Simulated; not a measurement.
**CsH (rocksalt (001) film, 3 layers): band gap by G0W0 on LDA**

Aim: the quasiparticle gap of CsH (rocksalt (001) film, 3 layers), starting from LDA.

Method: LDA, then G0W0 on it, plane waves, PAW.

### Step 1. Starting point

The cell holds 6 atoms: 3 Cs and 3 H. Its edges and angles: a = 4.509 Å, b = 4.509 Å, c = 40.000 Å, α = 90.0°, β = 90.0°, γ = 90.0°. It derives from CsH. Vacuum lies along c.

The start is a generated structure, not a measured one. Spin-orbit coupling is left out unless a step names it. The default PAW set here is soft_2. Its files were made with PBE. The Coulomb interaction is cut off across the vacuum.

### Step 2. Relaxation

Gaps follow bond lengths, so the structure is brought to rest first.

This step: DFT, LDA, plane waves, PAW.

File input.yaml:

```yaml
crystal:
  lattice:
    - [4.5085128368, 0.0, 0.0]
    - [0.0, 4.5085128368, 0.0]
    - [0.0, 0.0, 40.0]
  atoms:
    - { symbol: Cs, position: [0.0, 0.0, 0.4203] }
    - { symbol: H, position: [0.5, 0.5, 0.4203] }
    - { symbol: Cs, position: [0.5, 0.5, 0.5] }
    - { symbol: H, position: [0.0, 0.0, 0.5] }
    - { symbol: Cs, position: [0.0, 0.0, 0.5797] }
    - { symbol: H, position: [0.5, 0.5, 0.5797] }
  periodic: [true, true, false]
kpoints:
  mp_grid: { grid: [6, 6, 1] }
hamiltonian:
  xc: lda
scf:
  occupations: { method: fermi_dirac, width: 0.02 }
relax:
  f_tol: 0.02
  max_steps: 100
```

On the command line:

```console
$ dft run input.yaml --threads 4 --pin off --max-ram 17510MiB --backend cpu --events-out ev --progress --plain --runs-dir out
```

Numbers of over 12 decimals in the logs are rounded to 6 here.

What it wrote:

```text
Engine: dft, aarch64-unknown-linux-gnu
Pseudopotentials: kind: paw
Pseudopotential: Cs, paw, valence charge 9, recommended cutoff 420 eV (normal), Cs.paw
Pseudopotential: H, paw, valence charge 1, recommended cutoff 420 eV (normal), H.paw
Functional definition: SPW92
  exchange = slater_x
  correlation = pw_c
Crystal: 6 atoms, lattice volume = 813.068 Å³
Basis set: ecut = 420 eV, 15957 PW (Γ)
Bands: 21, of which v1, the nominal top of the filled ones, is band 15 counted from 1 (14 counted from 0)
Symmetry: 16 space group operations
Space group: P4/mmm (ITA 123), of the structure as read, at distance tolerance 9.3e-5 Å
k-points: 10 of 36
Non-local potential: Cs, projectors of the file, l = 0: 3, l = 1: 2, l = 2: 2, l = 3: 2
Non-local potential: H, projectors of the file, l = 0: 2, l = 1: 1
PAW form: soft (Blöchl's): semilocal exchange-correlation on the pseudo side does not see the compensation charge
PAW frozen core: Cs, regenerated for the run's functional, and the local potential with it (the file was generated under x = pbe(κ = 0.804, μ = 0.219515), c = pbe(β = 0.066725))
PAW one-centre angular grid: Cs, 194 points (default); XC on 64 Gauss nodes
PAW one-centre angular grid: H, 110 points (default); XC on 64 Gauss nodes
Initial density: superposition of atomic densities (neutral atoms: chi_scale 0, normalization atom), corrected by the library's trained network
Initial wavefunctions: pseudopotential atomic-orbital guess
Functional: x = slater, c = lda
SCF iter   1: F=—  HF=-16562.314482 eV  |F-HF|=—  |Δ(HF+E_count)|=         —  Δρ=3.85e-3  dr2=1.36e-1  ethr=1.77e-3  ⟨swp⟩=17.0  Hψ=2023  notcnv=0
preconditioner: auto → Resta (q_TF=auto, 1.574 Å⁻¹)  ε∞=1.4  [insulator: Δε(μ)=1.956 eV  Ē_g=9.861 eV  σ=0.020 eV  W_gap=1.00  n_scr=56 (ndim 8)  ℏωp=6.4 eV  f_vac=0.728  D(μ)=0.00/eV (n_scr^D=0)  ε∞_Penn≈1.4  vacuum switching on, ρ_ref=7.1e-3 e/Å³]
SCF iter   2: F=—  HF=-16562.269305 eV  |F-HF|=—  |Δ(HF+E_count)|=   4.52e-2  Δρ=8.45e-4  dr2=5.24e-3  ethr=4.54e-4  ⟨swp⟩=2.0  Hψ=359  notcnv=0  defer=13
SCF iter   3: F=—  HF=-16562.269098 eV  |F-HF|=—  |Δ(HF+E_count)|=   2.08e-4  Δρ=2.18e-4  dr2=3.99e-4  ethr=1.75e-5  ⟨swp⟩=2.8  Hψ=409  notcnv=0  defer=16
SCF iter   4: F=—  HF=-16562.269380 eV  |F-HF|=—  |Δ(HF+E_count)|=   2.82e-4  Δρ=9.38e-5  dr2=1.08e-4  ethr=1.33e-6  ⟨swp⟩=3.7  Hψ=480  notcnv=0  defer=16
iter 5 did not close the SCF: its close was put off for the readings that it lacked (scf_convergence_deferred on its scf_iter line)
SCF iter   5: F=-16562.269325 eV  HF=-16562.269331 eV  |F-HF|=5.69e-6  |Δ(HF+E_count)|=   4.88e-5  Δρ=2.45e-5  dr2=6.90e-6  ethr=3.61e-7  ⟨swp⟩=2.6  Hψ=386  notcnv=0  defer=16
SCF iter   6: F=-16562.269328 eV  HF=-16562.269328 eV  |F-HF|=3.74e-7  |Δ(HF+E_count)|=   2.96e-6  Δρ=5.84e-6  dr2=5.15e-7  ethr=2.30e-8  ⟨swp⟩=3.2  Hψ=868  notcnv=0
SCF 1 converged in 6 iterations: F = -16562.269328 eV  dr2 = 5.15e-7
  greatest PAW one-centre occupation: 0.929 electrons in one spin orbital (limit 2), on the Cs atom at site 2 (counted from 0), in its partial waves of l = 0
relax step   1: F+E_penalty+E_count = -16562.26932753 eV  Δ(F+E_penalty+E_count) = +0.000e0 eV  max|allowed force component| = 1.189e-1 eV/Å  Δτ_max = 0.0000 Å  (6 SCF iters, dr2 threshold 1.00e-5 eV, accepted)
[...]
relax step   2: F+E_penalty+E_count = -16562.30872956 eV  Δ(F+E_penalty+E_count) = -3.940e-2 eV  max|allowed force component| = 3.631e-2 eV/Å  Δτ_max = 0.1822 Å  (6 SCF iters, dr2 threshold 8.83e-7 eV, accepted)
[...]
relax step   3: F+E_penalty+E_count = -16562.30913404 eV  Δ(F+E_penalty+E_count) = -4.045e-4 eV  max|allowed force component| = 4.047e-2 eV/Å  Δτ_max = 0.0655 Å  (6 SCF iters, accepted)
[...]
relax step   4: F+E_penalty+E_count = -16562.31020870 eV  Δ(F+E_penalty+E_count) = -1.075e-3 eV  max|allowed force component| = 3.200e-3 eV/Å  Δτ_max = 0.0288 Å  (5 SCF iters, accepted)
SCF converged after 5 iterations
Free energy (F): -16562.310209 eV
Harris-Foulkes:  -16562.310209 eV  (|F-HF|=2.75e-8)
Internal energy: -16562.310209 eV  (E = F + TS)
E sigma→0 (E₀):  -16562.310209 eV
Fermi energy:    -2.248117 eV
--- Per-component energies (eV) ---
  E_band       = -385.108361
  E_kinetic    = 464.180796
  E_local      = -29229.887408  (includes V_loc(G=0)·N_el)
  E_nonlocal   = 101.306575
  E_hartree    = 14381.497571
  E_xc         = -543.605692
  E_vxc        = -412.705527  (∫ρ·V_xc dr)
  E_paw        = -14709.827090  (= ΣΔE_a)
  E_vpaw       = -70.979651  (= ΣTr[D̂ρ^β])
  E_aug_tail   = -0.003031  (compensation charges beyond the density's cutoff)
  E_ewald      = 12973.216401
  E_core_change = 0.811669  (= ΣΔE_core)
  E_smearing   = -0.000000  (= −TS)
  E_closure    = 0.000000  (closes the sum)
  Σ components = -16562.310209   (vs F -16562.310209, Δ=0.00e0)
--- Forces (eV/Å), atoms counted from 1 ---
  atom   1  Cs     0.00000000     0.00000000     0.00217737
  atom   2  H      0.00000000     0.00000000    -0.00320035
  atom   3  Cs     0.00000000     0.00000000     0.00000000
  atom   4  H      0.00000000    -0.00000000     0.00000000
  atom   5  Cs     0.00000000     0.00000000    -0.00217737
  atom   6  H      0.00000000     0.00000000     0.00320035
  max |Σ_I F_I| component: 4.34e-19 eV/Å
--- Relaxed structure (4 steps of the walk, 4 accepted, 0 SCFs on fresh bases) ---
  F+E_penalty+E_count = -16562.31020870 eV   max|allowed force component| = 3.200e-3 eV/Å
  cell:  # Å, volume = 813.0675 Å³
    - [4.5085128368, 0.0, 0.0]
    - [0.0, 4.5085128368, 0.0]
    - [0.0, 0.0, 40.0]
  atoms:
    - { symbol: Cs, position: [0, 0, 0.424561] }
    - { symbol: H, position: [0.5, 0.5, 0.425491] }
    - { symbol: Cs, position: [0.5, 0.5, 0.500000] }
    - { symbol: H, position: [0, 0, 0.500000] }
    - { symbol: Cs, position: [0, 0, 0.575439] }
    - { symbol: H, position: [0.5, 0.5, 0.574509] }
```

It took 9.2 s on 4 threads of Arm Neoverse V2, shared host; peak memory 0.97 GiB.

Relaxation path:

```tsv
step	energy less that of the first step (eV)	largest force component (eV/Å)
1	0.0000	0.1189
2	-0.0394	0.0363
3	-0.0398	0.0405
4	-0.0409	0.0032
```

Forces are held to the 16 operations that the run works with; a distortion that breaks them can't arise in this run.

The atoms that moved most (Å):

```tsv
atom	dx	dy	dz	length
H6	0.000	0.000	-0.208	0.208
H2	0.000	0.000	0.208	0.208
Cs5	0.000	0.000	-0.170	0.170
Cs1	0.000	0.000	0.170	0.170
```

Final coordinates:

```xyz
6
Lattice="4.5085 0.0000 0.0000 0.0000 4.5085 0.0000 0.0000 0.0000 40.0000" Properties=species:S:1:pos:R:3
Cs    0.0000    0.0000   16.9824
H     2.2543    2.2543   17.0196
Cs    2.2543    2.2543   20.0000
H     0.0000    0.0000   20.0000
Cs    0.0000    0.0000   23.0176
H     2.2543    2.2543   22.9804
```

### Step 3. Bands along the symmetry lines

The cheap functional maps the bands first; the places of the edges decide which points the dearer methods must see.

The cell differs from the one that the last finished run ended in (c 40.000 → 35.300 Å).

File input.yaml:

```yaml
crystal:
  lattice:
    - [4.5085128368, 0.0, 0.0]
    - [0.0, 4.5085128368, 0.0]
    - [0.0, 0.0, 35.3]
  atoms:
    - { symbol: Cs, position: [0.0, 0.0, 0.4145162091] }
    - { symbol: H, position: [0.5, 0.5, 0.4155705441] }
    - { symbol: Cs, position: [0.5, 0.5, 0.5] }
    - { symbol: H, position: [0.0, 0.0, 0.5] }
    - { symbol: Cs, position: [0.0, 0.0, 0.5854837909] }
    - { symbol: H, position: [0.5, 0.5, 0.5844294559] }
  periodic: [true, true, false]
kpoints:
  mp_grid: { grid: [4, 4, 1] }
  band_path:
    path: [[0, 0, 0], [0.5, 0, 0], [0.5, 0.5, 0], [0, 0.5, 0], [0, 0, 0]]
    npoints: 10
hamiltonian:
  xc: lda
scf:
  occupations: { method: fermi_dirac, width: 0.02 }
  n_extra_bands: 6
output:
  eigenvalues: true
  forces: true
  stress: true
  write_density: true
  write_potential: true
  elf: true
  volumetric_format: npy
```

What it wrote:

```text
[...]
Crystal: 6 atoms, lattice volume = 717.532 Å³
Basis set: ecut = 420 eV, 14101 PW (Γ)
Bands: 21, of which v1, the nominal top of the filled ones, is band 15 counted from 1 (14 counted from 0)
Symmetry: 16 space group operations
[...]
k-points: 6 of 16
[...]
SCF iter   1: F=—  HF=-16562.345522 eV  |F-HF|=—  |Δ(HF+E_count)|=         —  Δρ=3.89e-3  dr2=1.16e-1  ethr=1.77e-3  ⟨swp⟩=17.2  Hψ=1207  notcnv=0
[...]
SCF iter   8: F=-16562.308100 eV  HF=-16562.308100 eV  |F-HF|=1.42e-8  |Δ(HF+E_count)|=   1.51e-7  Δρ=1.20e-6  dr2=1.59e-8  ethr=3.33e-10  ⟨swp⟩=20.7  Hψ=1158  notcnv=0
SCF 1 converged in 8 iterations: F = -16562.308100 eV  dr2 = 1.59e-8
[...]
NSCF: frozen V_eff on 41 k-points
WARN: The output density's exchange-correlation potential varies sharply where the density is thin. Do not read a vacuum level from v_tot or v_xc, or from such a field of the output density. On a cell that repeats whose density bears no net charge and no dipole along the vacuum's axis use v_es (v_loc + v_h of the components); under efield.dipole_correction with no amplitude use v_es + v_field, which holds any externa [...]
SCF converged after 8 iterations
Free energy (F): -16562.308100 eV
[...]
Internal energy: -16562.308100 eV  (E = F + TS)
E sigma→0 (E₀):  -16562.308100 eV
Fermi energy:    -2.246237 eV
[...]
--- Forces (eV/Å), atoms counted from 1 ---
  atom   1  Cs     0.00000000     0.00000000     0.00153643
  atom   2  H      0.00000000     0.00000000    -0.00264680
  atom   3  Cs     0.00000000     0.00000000     0.00000000
  atom   4  H     -0.00000000    -0.00000000     0.00000000
  atom   5  Cs     0.00000000     0.00000000    -0.00153643
  atom   6  H      0.00000000     0.00000000     0.00264680
  max |Σ_I F_I| component: 1.42e-29 eV/Å
--- 2D stress c σ (N/m, compression-positive) ---
       -1.502513       0.000000       0.000000
        0.000000      -1.502513       0.000000
        0.000000       0.000000       0.000000
  P = ½ c Tr σ = -1.5025 N/m
--- Band table (eV; the first three rows and the last of 6) ---
  k-point 0: bands = [... 11 lower, -11.3336, -5.0409, -4.5489, -4.4119, -0.7434 (-0.7446°), -0.7314 (-0.7327°), -0.4659 (-0.4659°), 0.2638, ... 2 higher]
  k-point 1: bands = [... 11 lower, -11.3433, -4.4798, -4.1266, -3.9217, -0.6809 (-0.6810°), -0.5913 (-0.5915°), -0.1022 (-0.1034°), 0.0090 (0.0072°), ... 2 higher]
  k-point 2: bands = [... 11 lower, -11.3666, -3.7870, -3.6724, -3.3065, -1.1737, -1.1703, -0.4975, 0.0461 (0.0461°), ... 2 higher]
  k-point 5: bands = [... 11 lower, -11.5385, -4.5220, -4.4184, -4.0530, -0.2499, -0.2499, 0.5861, 0.5861, ... 2 higher]
  ° read free of the cell's end (the report's vacuum.weakly_bound_levels)
```

Wall time 7.2 s (4 threads); peak memory 0.9 GiB; 27 s of CPU time.

The column dr2 measures how far the density is from self-consistency, as an energy; F and HF (Harris–Foulkes) agree once it is small.

This step gave:

```
filled bands                    : 15
gap                             : 2.133 eV
valence top at                  : X
conduction bottom at            : X
least direct gap                : 2.133 eV
cell height                     : 35.3 Å
thickness between outer atoms   : 6.035 Å
ionisation potential (top face) : 3.306 eV
electron affinity (top face)    : 1.174 eV
```

The gap is direct, at (0.500, 0.000, 0.000).

Electronic bands along the path, in eV, zero at the top of the highest nominally filled band:

```tsv
point	band 12	band 13	band 14	band 15	band 16	band 17	band 18	band 19
Γ	-8.03	-1.73	-1.24	-1.11	2.56	2.58	2.84	3.57
halfway	-8.04	-1.17	-0.82	-0.62	2.63	2.72	3.20	3.32
X	-8.06	-0.48	-0.37	0.00	2.13	2.14	2.81	3.35
halfway	-8.15	-0.87	-0.76	-0.40	2.84	2.91	3.29	3.84
S	-8.23	-1.22	-1.11	-0.75	3.06	3.06	3.89	3.89
halfway	-8.15	-0.87	-0.76	-0.40	2.84	2.91	3.29	3.84
Y	-8.06	-0.48	-0.37	0.00	2.13	2.14	2.81	3.35
halfway	-8.04	-1.17	-0.82	-0.62	2.63	2.72	3.20	3.32
Γ	-8.03	-1.73	-1.24	-1.11	2.56	2.58	2.84	3.57
```

The electronic bands as a text plot (rows in eV, shown from -8.0 to 3.8 only):

```
    3.6 |++++++++++++++++++++   ++++  ++++   ++++++++++++++++++++
    3.1 | ++++++++++++  ++++++++++++++++++++++++++  ++++++++++++
    2.6 |+++++++++++  ++   ++++            +++++  ++  +++++++++++
    2.1 |           +++++++                     ++++++
    1.6 |
    1.1 |
    0.6 |
    0.1 |            ******                     *****
   -0.4 |        ***************          ***************
   -0.9 | ***********      *********************     ***********
   -1.3 |********                ********                ********
   -1.8 |****                                                 ***
   -2.3 |
   -2.8 |
   -3.3 |
   -3.8 |
   -4.3 |
   -4.8 |
   -5.3 |
   -5.8 |
   -6.3 |
   -6.8 |
   -7.3 |
   -7.8 |
         Γ             X             S             Y            Γ
```

Electrostatic potential energy in the ca plane at fractional y = 0.000, with atoms of Cs and H within 0.2 Å of it. With pseudopotentials it is smooth inside the atoms' cores, unlike the true potential.

Ten even steps from '0' (-29 eV) to '9' (1 eV), each cell a mean:
```
99999999999999999874001004899834999720110168
99999999999999999986200026899999999851000478
99999999999999999988643468999999999875335789
99999999999999999998887889999999999988778899
99999999999999999999999999999999999999999999
99999999999999999999999999999999999999999999
99999999999999999999999999999999999999999999
99999999999999999999888889999999999998888999
99999999999999999998765678999999999987667889
99999999999999999987410147899999999863102588
99999999999999999885000015899978999730000268
99999999999999999873001004899601999720110158
```
Columns run along c (16.0 Å, from fractional 0.19 to 0.64 of the cell; values clipped at the 3rd and 97th percentile), rows up along a (4.5 Å). Atoms in or near the plane, at fractional coordinates: Cs at (0.41, 0.00), H at (0.50, 0.00), Cs at (0.59, 0.00).

Valence density in the ca plane at fractional y = 0.000, with atoms of Cs and H within 0.2 Å of it. It is the smooth field of the valence electrons, not physical close to the nuclei.

Ten even steps from '0' (0.0 e/Å³) to '9' (1.1 e/Å³), each cell a mean:
```
00000000000000000014973784101365200269548720
00000000000000000002699962000121100137998510
00000000000000000001245421000000000013553200
00000000000000000000011100000000000000111000
00000000000000000000000000000000000000000000
00000000000000000000000000000000000000000000
00000000000000000000000000000000000000000000
00000000000000000000000000000000000000000000
00000000000000000000123210000000000001332100
00000000000000000001478741000011000025886310
00000000000000000013897983101233100159879620
00000000000000000015950594101497210269217830
```
Columns run along c (16.0 Å, from fractional 0.19 to 0.64 of the cell), rows up along a (4.5 Å). Atoms in or near the plane, at fractional coordinates: Cs at (0.41, 0.00), H at (0.50, 0.00), Cs at (0.59, 0.00).

(Part 1 of 2 ends here.)

[Paths, hosts, dates, memory and timing lines, banners, echoed tables and standing remarks are left out of the program output.]

[Logs are printed without paths, hosts, clocks, repeated set-up lines and the standing remarks that a program may print on its own settings, such as how far it seeks lower states.]

[Runs of the session that timed out or met a known fault of the program may be left out.]

[Cells called generated may have been cut or substituted from an entry of the Crystallography Open Database or the Materials Project.]

[Hosts, paths, dates, database ids (printed as entryN), source tags and the programs' standing remarks are cut or masked in the printed files.]
